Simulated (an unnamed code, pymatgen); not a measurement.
# SrNiS3: diffraction from a script

Wanted: positions, intensities and indices of the lines of SrNiS3. A made-up structure: cell and coordinates come from a PBE relaxation of a made-up starting structure.

Library: pymatgen 2026.9.24; kinematic powder X-ray diffraction, neutral independent atoms without anomalous dispersion, Lorentz-polarisation factor of an unpolarised beam without monochromator. For the neutron runs: kinematic powder neutron diffraction, constant wavelength, bound coherent scattering lengths of natural elements, Lorentz factor 1/(sin² θ cos θ), nuclear scattering alone.

## Run 1: Mo Kα (mean) X-rays, λ = 0.71073 Å

Contents of POSCAR:

```
sample
1.0
    4.6058988600     0.0000000000     0.0000000000
    0.0000000000     4.6058988600     0.0000000000
    0.0000000000     0.0000000000     4.6058988600
Sr Ni S
1 1 3
Direct
0.00000000 0.00000000 0.00000000
0.50000000 0.50000000 0.50000000
0.50000000 0.00000000 0.50000000
0.00000000 0.50000000 0.50000000
0.50000000 0.50000000 0.00000000
```

File run.py:

```python
from pymatgen.analysis.diffraction.xrd import XRDCalculator
from pymatgen.core import Structure

s = Structure.from_file("POSCAR")
print(s.composition.formula, "|", len(s), "sites | density %.3f g/cm^3" % s.density)
calc = XRDCalculator(wavelength="MoKa", debye_waller_factors={"Sr": 1.1, "Ni": 1.03, "S": 1.57})
pat = calc.get_pattern(s, two_theta_range=(2, 40))
rows = sorted(zip(pat.y, pat.x, pat.d_hkls, pat.hkls), key=lambda r: -r[0])[:25]
print("the strongest lines\n     I   2theta       d  hkl")
for i, tt, d, hkls in rows:
    print("%6.1f %8.3f %7.4f  " % (i, tt, d) + " ".join("(" + " ".join(map(str, h["hkl"])) + ")x%d" % h["multiplicity"] for h in hkls))
```

```console
$ python run.py
```

```text
Sr1 Ni1 S3 | 5 sites | density 4.121 g/cm^3
the strongest lines
     I   2theta       d  hkl
 100.0   12.528  3.2569  (1 1 0)x12
  82.7   17.753  2.3029  (2 0 0)x6
  52.0   25.210  1.6284  (2 2 0)x12
  43.5   21.788  1.8804  (2 1 1)x24
  39.1   15.359  2.6592  (1 1 1)x8
  18.9   33.558  1.2310  (3 2 1)x48
  18.3   28.244  1.4565  (3 1 0)x24
  16.1   31.004  1.3296  (2 2 2)x8
  12.8   29.653  1.3887  (3 1 1)x24
   8.2   38.215  1.0856  (4 1 1)x24 (3 3 0)x12
   6.6   35.952  1.1515  (4 0 0)x6
   4.2   39.304  1.0567  (3 3 1)x24
   1.5    8.850  4.6059  (1 0 0)x6
   0.2   19.869  2.0598  (2 1 0)x24
   0.0   26.766  1.5353  (3 0 0)x6 (2 2 1)x24
   0.0   32.304  1.2774  (3 2 0)x24
```

Run time: 1.6 s on 4 threads of Arm Neoverse V1, on a shared host, peak memory 0.16 GiB.

16 lines are printed; the strongest is 110 at 12.53° (d = 3.257 Å).

## Run 2: neutrons of λ = 1.622 Å

Contents of sample.cif:

```cif
data_sample
_cell_length_a 4.60590
_cell_length_b 4.60590
_cell_length_c 4.60590
_cell_angle_alpha 90.0000
_cell_angle_beta 90.0000
_cell_angle_gamma 90.0000
_space_group_name_H-M_alt 'Pm-3m'
_space_group_IT_number 221
loop_
_space_group_symop_operation_xyz
  'x,y,z'
  '-x,-y,-z'
  '-y,x,z'
  'y,-x,-z'
  '-x,-y,z'
  'x,y,-z'
  'y,-x,z'
  '-y,x,-z'
  'x,-y,-z'
  '-x,y,z'
  '-y,-x,-z'
  'y,x,z'
  '-x,y,-z'
  'x,-y,z'
  'y,x,-z'
  '-y,-x,z'
  'z,x,y'
  '-z,-x,-y'
  'z,-y,x'
  '-z,y,-x'
  'z,-x,-y'
  '-z,x,y'
  'z,y,-x'
  '-z,-y,x'
  '-z,x,-y'
  'z,-x,y'
  '-z,-y,-x'
  'z,y,x'
  '-z,-x,y'
  'z,x,-y'
  '-z,y,x'
  'z,-y,-x'
  'y,z,x'
  '-y,-z,-x'
  'x,z,-y'
  '-x,-z,y'
  '-y,z,-x'
  'y,-z,x'
  '-x,z,y'
  'x,-z,-y'
  '-y,-z,x'
  'y,z,-x'
  '-x,-z,-y'
  'x,z,y'
  'y,-z,-x'
  '-y,z,x'
  'x,-z,y'
  '-x,z,-y'
loop_
_atom_site_label
_atom_site_type_symbol
_atom_site_fract_x
_atom_site_fract_y
_atom_site_fract_z
_atom_site_occupancy
  Sr1 Sr 0.000000 0.000000 0.000000 1
  Ni1 Ni 0.500000 0.500000 0.500000 1
  S1 S 0.500000 0.000000 0.500000 1
```

run.py:

```python
from pymatgen.analysis.diffraction.neutron import NDCalculator
from pymatgen.core import Structure

s = Structure.from_file("sample.cif")
print(s.composition.formula, "|", len(s), "sites | density %.3f g/cm^3" % s.density)
calc = NDCalculator(wavelength=1.622)
pat = calc.get_pattern(s, two_theta_range=(0, 80))
print("two_theta,d_spacing,intensity,reflections")
for tt, d, i, hkls in zip(pat.x, pat.d_hkls, pat.y, pat.hkls):
    if i < 0.5:
        continue
    print(f"{tt:.3f},{d:.4f},{i:.2f}," + " ".join("(" + " ".join(map(str, h["hkl"])) + ")x%d" % h["multiplicity"] for h in hkls))
```

```console
$ python run.py
```

```text
Sr1 Ni1 S3 | 5 sites | density 4.121 g/cm^3
two_theta,d_spacing,intensity,reflections
20.283,4.6059,17.63,(1 0 0)x6
28.838,3.2569,100.00,(1 1 0)x12
35.514,2.6592,5.97,(1 1 1)x8
41.239,2.3030,82.60,(2 0 0)x6
46.373,2.0598,15.11,(2 1 0)x24
51.100,1.8804,71.57,(2 1 1)x24
59.739,1.6284,89.15,(2 2 0)x12
63.773,1.5353,11.36,(3 0 0)x6 (2 2 1)x24
67.671,1.4565,46.64,(3 1 0)x24
71.463,1.3887,5.73,(3 1 1)x24
75.172,1.3296,43.36,(2 2 2)x8
78.819,1.2774,6.91,(3 2 0)x24
```

It took 1.4 s on 4 threads of Arm Neoverse V1, with other jobs on the host, peak memory 0.16 GiB.

12 lines are printed; the strongest is 110 at 28.84° (d = 3.257 Å).

## Run 3

run.py:

```python
from pymatgen.analysis.diffraction.xrd import XRDCalculator
from pymatgen.io.cif import CifParser

s = CifParser("sample.cif", occupancy_tolerance=1.01).parse_structures(primitive=False)[0]
print(s.composition.formula, "|", len(s), "sites | density %.3f g/cm^3" % s.density)
calc = XRDCalculator(wavelength="CuKa1", debye_waller_factors={"Sr": 0.33, "Ni": 0.27, "S": 0.33})
pat = calc.get_pattern(s, two_theta_range=(0, 1.57))
print("2theta      d       I   hkl x multiplicity")
for tt, d, i, hkls in zip(pat.x, pat.d_hkls, pat.y, pat.hkls):
    if i >= 0.5:
        print("%7.3f %7.4f %7.2f  " % (tt, d, i) + " ".join("(" + " ".join(map(str, h["hkl"])) + ")x%d" % h["multiplicity"] for h in hkls))
```

```console
$ python run.py
```

```text
Sr1 Ni1 S3 | 5 sites | density 4.121 g/cm^3
ValueError: max() iterable argument is empty
```

Run time: 1.4 s on 4 threads of Arm Neoverse V1, with other jobs on the host, peak memory 0.17 GiB.

What went wrong?

The fault: two-theta range typed in radians. The range is in degrees of 2θ, so 0 to 1.57 holds next to nothing. This output isn't the pattern of the compound under the conditions meant.

**Reading.** The cell of run 1 is cubic, Pm-3m. In the true structure no condition holds for general hkl: the lattice is primitive. The space group sets no further condition on zones or rows. Absences alone leave P23, Pm-3, P432, P-43m and Pm-3m; intensities must choose among them.

[Logs are printed without paths, hosts, clocks, repeated set-up lines and the standing remarks that a program may print on its own settings, such as how far it seeks lower states.]

[A formula made up here can match a known compound.]
